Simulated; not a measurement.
# C_i (4-fold void) (+1) in a 54-atom cell of SiC (F-43m)

One charge state (+1) of a self-interstitial in SiC (F-43m), run in a cell of 54 host atoms with 1 C put in.

Calculated with an electronic-structure code; plane-wave PAW DFT, r2SCAN; relaxation and single points of a defect supercell at fixed charge in a uniform background.

**1. Set-up**

The cell holds 55 atoms: 27 Si and 28 C. Cell: a = 9.242 Å, b = 9.242 Å, c = 9.242 Å, α = 60.0°, β = 60.0°, γ = 60.0°. It derives from SiC (space group F-43m). Nearest the centre at fractional (0.250, 0.917, 0.250): C55 at 0.00 Å, Si21 at 1.89 Å, Si3 at 1.89 Å, Si19 at 1.89 Å, Si33 at 1.89 Å, C4 at 2.18 Å, C20 at 2.18 Å, C2 at 2.18 Å. The cell carries charge +1.

The host's dielectric constants go in as inputs: 7.06 for the electrons alone, 10.43 with the ions, computed on the host (DFPT, PBEsol, on the r2SCAN cell), and a cell off the functional's own equilibrium shifts the ionic part.

The cell's shortest repeat is 9.2 Å.

Spin is on, and the cell's moment is fixed at 1 μB.

**2. Geometry, r2SCAN**

Random displacements of about 0.05 Å break the site symmetry at the start, so that the relaxation can reach a distorted minimum if there is one. Forces are taken on a 2×2×2 shifted mesh. The cell holds 1 electron fewer than the neutral one, with a uniform background that keeps it neutral on the whole. The electron count is odd, so at least one spin is unpaired; this run locks the moment at 1 μB.

qp1_M1.relax/input.yaml reads:

```yaml
crystal:
  lattice:
    - [0.0, 6.53488873, 6.53488873]
    - [6.53488873, 0.0, 6.53488873]
    - [6.53488873, 6.53488873, 0.0]
  atoms:
    - { symbol: Si, position: [0.0, 0.0, 0.0] }
    - { symbol: C, position: [0.08333333, 0.08333333, 0.08333333] }
    - { symbol: Si, position: [0.0, 0.0, 0.33333333] }
    - { symbol: C, position: [0.08333333, 0.08333333, 0.41666667] }
    - { symbol: Si, position: [0.0, 0.0, 0.66666667] }
    - { symbol: C, position: [0.08333333, 0.08333333, 0.75] }
    - { symbol: Si, position: [0.0, 0.33333333, 0.0] }
    - { symbol: C, position: [0.08333333, 0.41666667, 0.08333333] }
    - { symbol: Si, position: [0.0, 0.33333333, 0.33333333] }
    - { symbol: C, position: [0.08333333, 0.41666667, 0.41666667] }
    - { symbol: Si, position: [0.0, 0.33333333, 0.66666667] }
    - { symbol: C, position: [0.08333333, 0.41666667, 0.75] }
    - { symbol: Si, position: [0.0, 0.66666667, 0.0] }
    - { symbol: C, position: [0.08333333, 0.75, 0.08333333] }
    - { symbol: Si, position: [0.0, 0.66666667, 0.33333333] }
    - { symbol: C, position: [0.08333333, 0.75, 0.41666667] }
    - { symbol: Si, position: [0.0, 0.66666667, 0.66666667] }
    - { symbol: C, position: [0.08333333, 0.75, 0.75] }
    - { symbol: Si, position: [0.33333333, 0.0, 0.0] }
    - { symbol: C, position: [0.41666667, 0.08333333, 0.08333333] }
    - { symbol: Si, position: [0.33333333, 0.0, 0.33333333] }
    - { symbol: C, position: [0.41666667, 0.08333333, 0.41666667] }
    - { symbol: Si, position: [0.33333333, 0.0, 0.66666667] }
    - { symbol: C, position: [0.41666667, 0.08333333, 0.75] }
    - { symbol: Si, position: [0.33333333, 0.33333333, 0.0] }
    - { symbol: C, position: [0.41666667, 0.41666667, 0.08333333] }
    - { symbol: Si, position: [0.33333333, 0.33333333, 0.33333333] }
    - { symbol: C, position: [0.41666667, 0.41666667, 0.41666667] }
    - { symbol: Si, position: [0.33333333, 0.33333333, 0.66666667] }
    - { symbol: C, position: [0.41666667, 0.41666667, 0.75] }
    - { symbol: Si, position: [0.33333333, 0.66666667, 0.0] }
    - { symbol: C, position: [0.41666667, 0.75, 0.08333333] }
    - { symbol: Si, position: [0.33333333, 0.66666667, 0.33333333] }
    - { symbol: C, position: [0.41666667, 0.75, 0.41666667] }
    - { symbol: Si, position: [0.33333333, 0.66666667, 0.66666667] }
    - { symbol: C, position: [0.41666667, 0.75, 0.75] }
    - { symbol: Si, position: [0.66666667, 0.0, 0.0] }
    - { symbol: C, position: [0.75, 0.08333333, 0.08333333] }
    - { symbol: Si, position: [0.66666667, 0.0, 0.33333333] }
    - { symbol: C, position: [0.75, 0.08333333, 0.41666667] }
    - { symbol: Si, position: [0.66666667, 0.0, 0.66666667] }
    - { symbol: C, position: [0.75, 0.08333333, 0.75] }
    - { symbol: Si, position: [0.66666667, 0.33333333, 0.0] }
    - { symbol: C, position: [0.75, 0.41666667, 0.08333333] }
    - { symbol: Si, position: [0.66666667, 0.33333333, 0.33333333] }
    - { symbol: C, position: [0.75, 0.41666667, 0.41666667] }
    - { symbol: Si, position: [0.66666667, 0.33333333, 0.66666667] }
    - { symbol: C, position: [0.75, 0.41666667, 0.75] }
    - { symbol: Si, position: [0.66666667, 0.66666667, 0.0] }
    - { symbol: C, position: [0.75, 0.75, 0.08333333] }
    - { symbol: Si, position: [0.66666667, 0.66666667, 0.33333333] }
    - { symbol: C, position: [0.75, 0.75, 0.41666667] }
    - { symbol: Si, position: [0.66666667, 0.66666667, 0.66666667] }
    - { symbol: C, position: [0.75, 0.75, 0.75] }
    - { symbol: C, position: [0.25, 0.916667, 0.25] }
  host:
    repeats: [3, 3, 3]
    atoms:
      - { symbol: Si, position: [0.0, 0.0, 0.0] }
      - { symbol: C, position: [0.25, 0.25, 0.25] }
total_charge: 1
basis:
  ecutwfc: 500
  xc_grid: 2
hamiltonian:
  xc: r2scan
  pseudopotentials: { kind: paw, paw: { folder: soft_1 } }
kpoints:
  mp_grid: { grid: [2, 2, 2], shift: [0.5, 0.5, 0.5] }
magnetization:
  spin_polarized: true
  initial_magnetization: 1
  spin_locking: { lock_magnetization: hard }
scf:
  occupations: { method: fixed }
  max_iter: 100
output:
  forces: true
  charged_corrections:
    epsilon: 7.06
    static_epsilon: 10.43
    defect_position: [0.25, 0.916667, 0.25]
relax:
  f_tol: 0.02
  max_steps: 80
  random_displacement: { amplitude: 0.05, seed: 3598 }
checkpoint:
  write: "../qp1_M1.relax.run"
  compress: false
  write_wavefunctions: true
  write_every: 100000
```

On the command line:

```bash
dft run input.yaml --threads 4 --pin off --max-ram 7536MiB --backend cpu --events-out ev --progress --plain --runs-dir out
```

Numbers of over 12 decimals in the logs are rounded to 6 here.

The program printed:

```text
[... repeated set-up lines and file paths are left out, and long positions are rounded to six places ...]
Warning: This run holds its total moment fixed (magnetization.spin_locking.lock_magnetization: hard) and mixes its density by anderson or broyden (scf.mixing.algorithm, typed or taken by auto). [...]
Engine: dft, aarch64-unknown-linux-gnu
Pseudopotentials: kind: paw
Pseudopotential: Si, paw, valence charge 4, recommended cutoff 500 eV (meta_gga), soft_1/Si.paw
Pseudopotential: C, paw, valence charge 4, recommended cutoff 500 eV (meta_gga), soft_1/C.paw
Functional definition: r2SCAN
  parameter k0 = 0.174
  parameter k1 = 0.065
  parameter a1 = 4.9479
  exchange = r2scan_x(k0 = k0, k1 = k1, a1 = a1)
  correlation = r2scan_c
Crystal: 55 atoms, lattice volume = 558.142 Å³
Basis set: ecut = 500 eV, 14163 PW (Γ), exchange–correlation on 144×144×144 points (8 copies of the dense FFT grid, shifted against one another)
Bands: 165, of which v1, the nominal top of the filled ones, is band 110 counted from 1 (109 counted from 0)
Symmetry: 1 space group operations
k-points: 4 of 8 (time reversal used)
Non-local potential: Si, projectors of the file, l = 0: 2, l = 1: 2, l = 2: 1
Non-local potential: C, projectors of the file, l = 0: 2, l = 1: 2, l = 2: 1
PAW form: soft (Blöchl's): semilocal exchange-correlation on the pseudo side does not see the compensation charge
PAW frozen core: Si, regenerated for the run's functional (the file was generated under x = pbe(κ = 0.804, μ = 0.219515), c = pbe(β = 0.066725))
PAW frozen core: C, regenerated for the run's functional (the file was generated under x = pbe(κ = 0.804, μ = 0.219515), c = pbe(β = 0.066725))
PAW one-centre angular grid: Si, 302 points (default); XC on 160 Gauss nodes
PAW one-centre angular grid: C, 302 points (default); XC on 219 of its mesh's 2255 points in the sphere
Initial density: superposition of atomic densities (chi_scale 0.1, normalization cell)
Starting moments: Σ|m| = 1 μB on 55 of 55 sites
Initial wavefunctions: pseudopotential atomic-orbital guess
Functional: x = r2scan, c = r2scan; τ floored in thin density (d = 2e-4 eV/Å³)
SCF iter   1: F=—  HF=-24352.712162 eV  |F-HF|=—  |Δ(HF+E_count)|=         —  Δρ=7.29e-2 (↑7.29e-2 ↓7.24e-2)  dr2=1.45e2  dr2_τ=3.75e0  dr2_m=1.46e-1  M=1.000 μB ∫|m|=1.005 μB  β_m=1.20  ethr=3.10e-3  ⟨swp⟩=4.0  Hψ=4608  notcnv=0  defer=424
preconditioner: auto → Resta (q_TF=auto, 2.334 Å⁻¹)  ε∞=3.9  [insulator: Δε(μ)=0.078 eV  Ē_g=13.631 eV  n_scr=112 (ndim 8)  ℏωp=23.3 eV  f_vac=0.000  ε∞_Penn≈3.9]
spin=Collinear: Resta preconditioning applied to the charge; magnetization (m = ρ↑ − ρ↓) channel mixes plain (no charge-response kernel on spin).
SCF iter   2: F=—  HF=-24324.335111 eV  |F-HF|=—  |Δ(HF+E_count)|=    2.84e1  Δρ=4.25e-2 (↑4.25e-2 ↓4.23e-2)  dr2=4.81e1  dr2_τ=1.97e-1  dr2_m=5.34e-3  M=1.000 μB ∫|m|=1.110 μB  β_m=1.20  ethr=3.10e-3  ⟨swp⟩=3.0  Hψ=2303  notcnv=0  defer=424  κ⁻¹=1.0e0(r=1)
SCF iter   3: F=—  HF=-24315.179070 eV  |F-HF|=—  |Δ(HF+E_count)|=    9.16e0  Δρ=1.60e-2 (↑1.58e-2 ↓1.60e-2)  dr2=3.98e0  dr2_τ=1.90e-2  dr2_m=6.47e-3  M=1.000 μB ∫|m|=1.186 μB  β_m=1.20  ethr=3.10e-3  ⟨swp⟩=3.0  Hψ=2084  notcnv=0  defer=421  κ⁻¹=6.3e-2(r=2)
SCF iter   4: F=—  HF=-24315.602473 eV  |F-HF|=—  |Δ(HF+E_count)|=   4.23e-1  Δρ=1.05e-2 (↑1.05e-2 ↓1.05e-2)  dr2=1.39e0  dr2_τ=7.58e-3  dr2_m=7.67e-4  M=1.000 μB ∫|m|=1.149 μB  β_m=1.20  ethr=1.82e-3  ⟨swp⟩=3.0  Hψ=2058  notcnv=0  defer=424  κ⁻¹=3.7e-3(r=3)
SCF iter   5: F=—  HF=-24315.828049 eV  |F-HF|=—  |Δ(HF+E_count)|=   2.26e-1  Δρ=1.71e-3 (↑1.35e-3 ↓1.71e-3)  dr2=3.69e-2  dr2_τ=7.14e-4  dr2_m=2.44e-3  M=1.000 μB ∫|m|=1.116 μB  β_m=1.20  ethr=6.36e-4  ⟨swp⟩=2.6  Hψ=1875  notcnv=0  defer=425  κ⁻¹=1.8e-4(r=4)
SCF iter   6: F=—  HF=-24315.840231 eV  |F-HF|=—  |Δ(HF+E_count)|=   1.22e-2  Δρ=7.38e-4 (↑7.38e-4 ↓7.04e-4)  dr2=8.64e-3  dr2_τ=6.14e-5  dr2_m=1.25e-4  M=1.000 μB ∫|m|=1.131 μB  β_m=1.20  ethr=1.69e-5  ⟨swp⟩=3.0  Hψ=2002  notcnv=0  defer=428  κ⁻¹=6.9e-5(r=5)
SCF iter   7: F=—  HF=-24315.841187 eV  |F-HF|=—  |Δ(HF+E_count)|=   9.56e-4  Δρ=4.88e-4 (↑4.87e-4 ↓4.88e-4)  dr2=2.93e-3  dr2_τ=2.48e-5  dr2_m=1.40e-5  M=1.000 μB ∫|m|=1.130 μB  β_m=1.20  ethr=3.94e-6  ⟨swp⟩=2.0  Hψ=2069  notcnv=0  defer=428  κ⁻¹=1.8e-5(r=6)
SCF iter   8: F=—  HF=-24315.841957 eV  |F-HF|=—  |Δ(HF+E_count)|=   7.70e-4  Δρ=2.11e-4 (↑2.07e-4 ↓2.11e-4)  dr2=5.32e-4  dr2_τ=4.84e-6  dr2_m=9.17e-6  M=1.000 μB ∫|m|=1.128 μB  β_m=1.20  ethr=1.34e-6  ⟨swp⟩=2.0  Hψ=1818  notcnv=0  defer=428  κ⁻¹=2.8e-6(r=7)
SCF iter   9: F=—  HF=-24315.842222 eV  |F-HF|=—  |Δ(HF+E_count)|=   2.66e-4  Δρ=7.73e-5 (↑7.39e-5 ↓7.73e-5)  dr2=1.04e-4  dr2_τ=8.91e-7  dr2_m=8.20e-7  M=1.000 μB ∫|m|=1.128 μB  β_m=1.20  ethr=2.43e-7  ⟨swp⟩=2.0  Hψ=1789  notcnv=0  defer=428  κ⁻¹=8.2e-7(r=8)
SCF iter  10: F=—  HF=-24315.842252 eV  |F-HF|=—  |Δ(HF+E_count)|=   3.02e-5  Δρ=2.46e-5 (↑2.09e-5 ↓2.46e-5)  dr2=6.49e-6  dr2_τ=1.05e-7  dr2_m=5.84e-7  M=1.000 μB ∫|m|=1.128 μB  β_m=1.20  ethr=4.57e-9  ⟨swp⟩=3.0  Hψ=4498  notcnv=0  κ⁻¹=2.4e-7(r=8)
SCF iter  11: F=-24315.842254 eV  HF=-24315.842255 eV  |F-HF|=8.27e-7  |Δ(HF+E_count)|=   2.29e-6  Δρ=1.32e-5 (↑1.26e-5 ↓1.32e-5)  dr2=2.53e-6  dr2_τ=1.41e-8  dr2_m=4.51e-8  M=1.000 μB ∫|m|=1.128 μB  ethr=2.96e-9  ⟨swp⟩=4.0  Hψ=3500  notcnv=0
SCF 1 converged in 11 iterations: F = -24315.842254 eV  dr2 = 2.53e-6
  greatest PAW one-centre occupation: 0.798 electrons in one spin orbital (limit 2), on the C atom at site 54 (counted from 0), in its partial waves of l = 0
relax step   1: F+E_penalty+E_count = -24315.84225377 eV  Δ(F+E_penalty+E_count) = +0.000e0 eV  max|allowed force component| = 3.601e0 eV/Å  Δτ_max = 0.0000 Å  (11 SCF iters, dr2 threshold 1.00e-5 eV, accepted)
[... the SCF cycles and remarks between the steps are left out from here to the last step ...]
relax step   2: F+E_penalty+E_count = -24318.07153228 eV  Δ(F+E_penalty+E_count) = -2.229e0 eV  max|allowed force component| = 2.035e0 eV/Å  Δτ_max = 0.1137 Å  (7 SCF iters, dr2 threshold 1.00e-4 eV, accepted)
relax step   3: F+E_penalty+E_count = -24318.95244671 eV  Δ(F+E_penalty+E_count) = -8.809e-1 eV  max|allowed force component| = 1.798e0 eV/Å  Δτ_max = 0.1851 Å  (8 SCF iters, dr2 threshold 1.00e-4 eV, accepted)
relax step   4: F+E_penalty+E_count = -24319.41459093 eV  Δ(F+E_penalty+E_count) = -4.621e-1 eV  max|allowed force component| = 1.454e0 eV/Å  Δτ_max = 0.1952 Å  (7 SCF iters, dr2 threshold 1.00e-4 eV, accepted)
[...]
relax step   9: F+E_penalty+E_count = -24320.37620718 eV  Δ(F+E_penalty+E_count) = +3.967e-2 eV  max|allowed force component| = 4.805e-1 eV/Å  Δτ_max = 0.0820 Å  (9 SCF iters, dr2 threshold 1.47e-6 eV, rejected (line search))
relax step  10: F+E_penalty+E_count = -24320.41996091 eV  Δ(F+E_penalty+E_count) = -4.082e-3 eV  max|allowed force component| = 9.629e-2 eV/Å  Δτ_max = 0.0178 Å  (10 SCF iters, accepted)
relax step  11: F+E_penalty+E_count = -24320.42140046 eV  Δ(F+E_penalty+E_count) = -1.440e-3 eV  max|allowed force component| = 8.137e-2 eV/Å  Δτ_max = 0.0650 Å  (9 SCF iters, dr2 threshold 5.80e-7 eV, accepted)
relax step  12: F+E_penalty+E_count = -24320.42180126 eV  Δ(F+E_penalty+E_count) = -4.008e-4 eV  max|allowed force component| = 5.190e-2 eV/Å  Δτ_max = 0.0571 Å  (8 SCF iters, dr2 threshold 2.60e-6 eV, accepted)
relax step  13: F+E_penalty+E_count = -24320.42228471 eV  Δ(F+E_penalty+E_count) = -4.834e-4 eV  max|allowed force component| = 1.879e-2 eV/Å  Δτ_max = 0.0063 Å  (6 SCF iters, dr2 threshold 1.10e-6 eV, accepted)
iter 1 solved again at ethr=1.74e-10 eV; its pass at ethr=3.10e-3 eV (dr2=3.82e-7 eV) is discarded
SCF iter   1: F=—  HF=-24320.422285 eV  |F-HF|=—  |Δ(HF+E_count)|=         —  Δρ=5.45e-6 (↑5.33e-6 ↓5.45e-6)  dr2=3.82e-7  dr2_τ=2.33e-9  dr2_m=2.76e-9  M=1.000 μB ∫|m|=1.178 μB  β_m=1.20  ethr=1.74e-10  ⟨swp⟩=1.0  Hψ=3104  notcnv=0  defer=426
SCF iter   2: F=—  HF=-24320.422285 eV  |F-HF|=—  |Δ(HF+E_count)|=   7.04e-8  Δρ=4.00e-6 (↑3.95e-6 ↓4.00e-6)  dr2=2.07e-7  dr2_τ=1.15e-9  dr2_m=2.50e-10  M=1.000 μB ∫|m|=1.178 μB  β_m=1.20  ethr=1.74e-10  ⟨swp⟩=2.0  Hψ=1368  notcnv=0  defer=426  κ⁻¹=1.0e0(r=1)
SCF iter   3: F=-24320.422285 eV  HF=-24320.422285 eV  |F-HF|=1.03e-8  |Δ(HF+E_count)|=   9.82e-8  Δρ=1.12e-6 (↑1.12e-6 ↓1.05e-6)  dr2=1.86e-8  dr2_τ=1.63e-10  dr2_m=5.22e-10  M=1.000 μB ∫|m|=1.178 μB  ethr=4.57e-11  ⟨swp⟩=2.4  Hψ=3815  notcnv=0
SCF 14 converged in 3 iterations: F = -24320.422285 eV  dr2 = 1.86e-8
relax step  14: F+E_penalty+E_count = -24320.42228478 eV  Δ(F+E_penalty+E_count) = -6.836e-8 eV  max|allowed force component| = 1.877e-2 eV/Å  Δτ_max = 0.0000 Å  (3 SCF iters, accepted)
NSCF: frozen V_eff on 4 k-points
the band table was solved once a step of the walk had ended and its energy, with any forces and stress, was formed, with the checks that follow a solve (7826 applications of the Hamiltonian). They found nothing against the state; [...]
iter 1 solved again at ethr=8.45e-12 eV; its pass at ethr=3.10e-3 eV (dr2=1.85e-8 eV) is discarded
SCF iter   1: F=—  HF=-24320.422285 eV  |F-HF|=—  |Δ(HF+E_count)|=         —  Δρ=1.12e-6 (↑1.12e-6 ↓1.05e-6)  dr2=1.85e-8  dr2_τ=1.64e-10  dr2_m=5.25e-10  M=1.000 μB ∫|m|=1.178 μB  β_m=1.20  ethr=8.45e-12  ⟨swp⟩=1.0  Hψ=3672  notcnv=0
SCF iter   2: F=-24320.422285 eV  HF=-24320.422285 eV  |F-HF|=6.45e-9  |Δ(HF+E_count)|=   6.20e-9  Δρ=8.01e-7 (↑8.01e-7 ↓7.95e-7)  dr2=1.05e-8  dr2_τ=5.20e-11  dr2_m=3.28e-11  M=1.000 μB ∫|m|=1.178 μB  ethr=8.45e-12  ⟨swp⟩=3.0  Hψ=2888  notcnv=0
SCF 15 converged in 2 iterations: F = -24320.422285 eV  dr2 = 1.05e-8
NSCF: frozen V_eff on 4 k-points
the band table was solved once a step of the walk had ended and its energy, with any forces and stress, was formed, with the checks that follow a solve (4912 applications of the Hamiltonian). They found nothing against the state; [...]
SCF converged after 2 iterations
Stability not checked: this state was not tested for a lower state beside it, because the mixer in use, unlike msr1, does not test its closes by its own steps (another_mixer; see scf.mixing.algorithm and scf.lower_state_search)
Magnetization: 1.0000 μB (110.0000 up, 109.0000 down)
Absolute magnetization: 1.1807 μB (∫|ρ↑−ρ↓|, with the PAW one-centre terms)
Spin contamination: 0.0069 ħ² per cell (⟨S²⟩ above its minimum at these occupations)
Per-site moments (μB) at R_I (Å): [(-0.000198939, 0.775743), (-0.00153881, 0.770172), (0.00343411, 0.770172), [... 52 left out ...]
Free energy (F): -24320.422285 eV
Harris-Foulkes:  -24320.422285 eV  (|F-HF|=6.45e-9)
Internal energy: -24320.422285 eV  (E = F + TS)
E sigma→0 (E₀):  -24320.422285 eV
Fermi energy:    10.169113 (↑ 10.169113, ↓ 9.798617) eV
--- Per-component energies (eV) ---
  E_band       = 712.912768
  E_kinetic    = 3695.272402
  E_local      = -2688.861350  (includes V_loc(G=0)·N_el)
  E_nonlocal   = 1209.420199
  E_hartree    = 920.553035
  E_xc         = -2777.895021
  E_vxc        = -3234.640426  (∫ρ·V_xc dr)
  E_paw        = -16838.752665  (= ΣΔE_a)
  E_vpaw       = -260.387165  (= ΣTr[D̂ρ^β])
  E_aug_tail   = 0.000399  (compensation charges beyond the density's cutoff)
  E_vtau       = 151.002768  (kinetic-family band-sum trace: ∫τ·v_τ [+ j·A + Jᵃ·Aᵃ] dr)
  E_ewald      = -7837.401920
  E_core_change = -2.757362  (= ΣΔE_core)
  E_smearing   = -0.000000  (= −TS)
  E_closure    = -0.000000  (closes the sum)
  E_deformation_potential = 18.297467  (in the stress; not in F)
  Σ components = -24320.422285   (vs F -24320.422285, Δ=0.00e0)
--- Forces (eV/Å), atoms counted from 1 ---
  atom   1  Si     0.00574544     0.00345422     0.00340736
  atom   2  C      0.00080458    -0.00088351    -0.00171663
  atom   3  Si    -0.00648588    -0.00346793     0.00024416
  atom   4  C     -0.00009035     0.00464700     0.00083576
  [... 11 atoms left out ...]
  atom  16  C     -0.00422777    -0.00118168     0.00034898
  [... 2 atoms left out ...]
  atom  19  Si     0.01073000    -0.01033948     0.00009346
  atom  20  C      0.00138645    -0.00490833     0.00730506
  atom  21  Si     0.00862463     0.00040482     0.01868697
  [... 11 atoms left out ...]
  atom  33  Si    -0.00360277     0.00624934    -0.01536904
  atom  34  C      0.00208023    -0.00291952    -0.00769967
  [... 20 atoms left out ...]
  atom  55  C      0.00839132    -0.00538631    -0.01402050
  max |Σ_I F_I| component: 4.37e-3 eV/Å
--- Charged-cell corrections in eV (Makov–Payne, q = +1.000 e, ε = 10.430) ---
  F (periodic)     = -24320.422285  (uncorrected; the corrections below are reported, never added to it)
  E_corr1          = +0.242156  (monopole, q²α_M/2εL)
  F Makov-Payne    = -24320.180129  (F + E_corr1; no measured alignment; for a localised charge, not one spread in a band: unchecked)
  no potential alignment in this run, which stands beside a crystal: run the host's input off dft write-host-input, and read the two finished runs by dft place-levels (neither reads a slab, a wire or a sheet, whose cell leaves a vacuum)
--- Band table (eV; the first three rows and the last of 8) ---
  k-point 0 ↑: bands = ["-7.9910", "-6.2457", "-5.3548", "-5.0435", [... 157 left out ...] "18.2361", "18.4740", "18.5925", "18.6393"]
  k-point 1 ↑: bands = ["-7.9672", "-6.0808", "-5.6841", "-5.2935", [... 157 left out ...] "18.1490", "18.2161", "18.3054", "18.3909"]
  [... further k-points left out ...]
--- Relaxed structure (14 steps of the walk, 13 accepted, 0 SCFs on fresh bases) ---
  F+E_penalty+E_count = -24320.42228478 eV   max|allowed force component| = 1.877e-2 eV/Å
  atoms:
    - { symbol: Si, position: [0.001803, -0.001346, -0.000610] }
    - { symbol: C, position: [0.084332, 0.082543, 0.082237] }
    - { symbol: Si, position: [0.003441, -0.011196, 0.329321] }
    - { symbol: C, position: [0.090917, 0.063327, 0.424927] }
    [... 11 atoms left out ...]
    - { symbol: C, position: [0.071384, 0.738466, 0.421619] }
    [... 2 atoms left out ...]
    - { symbol: Si, position: [0.333608, 6.44245491404627e-5, 0.002112] }
    - { symbol: C, position: [0.429295, 0.098913, 0.059545] }
    - { symbol: Si, position: [0.358520, 0.042203, 0.295060] }
    [... 11 atoms left out ...]
    - { symbol: Si, position: [0.321949, 0.669477, 0.328596] }
    - { symbol: C, position: [0.398979, 0.750358, 0.428177] }
    [... 20 atoms left out ...]
    - { symbol: C, position: [0.247515, 0.902440, 0.356757] }
```

The job ended after 14 min (4 threads of Arm Neoverse V1, shared host; peak memory 3.3 GiB).

Relaxation path:

```tsv
step	energy less that of the first step (eV)	largest force component (eV/Å)
1	0.0000	3.6012
2	-2.2293	2.0349
3	-3.1102	1.7976
4	-3.5723	1.4537
5	-4.0599	0.9127
6	-4.3905	0.7637
7	-4.4945	1.0831
8	-4.5736	0.1535
9	-4.5340	0.4805
10	-4.5777	0.0963
11	-4.5791	0.0814
12	-4.5795	0.0519
13	-4.5800	0.0188
14	-4.5800	0.0188
```

Relaxation step 9 was tried and not accepted.

The atoms that moved most (Å, from the sites as typed, ahead of the random displacement, the mean shift of all atoms taken out):

```tsv
atom	dx	dy	dz	length
C55	0.605	0.684	-0.109	0.920
Si21	0.026	-0.083	0.440	0.449
C20	-0.053	-0.071	0.184	0.204
C16	-0.042	-0.043	-0.154	0.165
C4	-0.076	0.106	-0.081	0.154
C34	0.078	-0.038	-0.113	0.143
Si33	-0.012	-0.103	-0.056	0.118
Si3	-0.099	-0.001	-0.051	0.111
```

The largest force component ends at 0.0188 eV/Å, within the tolerance of 0.02 eV/Å. The energy fell by 4.58 eV, counted from the randomly displaced start.

Neighbours of C55 at the end:

```tsv
atom	distance (Å)
C34	1.549
C4	1.605
Si21	1.746
Si33	2.019
Si3	2.088
C16	2.427
C20	2.667
Si19	2.710
```

Among the atoms that came to bonding distance: C4–C55 1.60 Å (from 2.18); C34–C55 1.55 Å (from 2.18).

[end of part 1 of 2]

[Logs are printed without paths, hosts, clocks, repeated set-up lines and the standing remarks that a program may print on its own settings, such as how far it seeks lower states.]

[Hosts, paths, dates, database ids (printed as entryN), source tags and the programs' standing remarks are cut or masked in the printed files.]

[A defect's name tells the site on which it was built; relaxed atoms can leave that site.]

[For some hosts the program warned that the k-mesh of the response run may be too coarse for force constants and the static dielectric constant; such warnings are not shown here.]
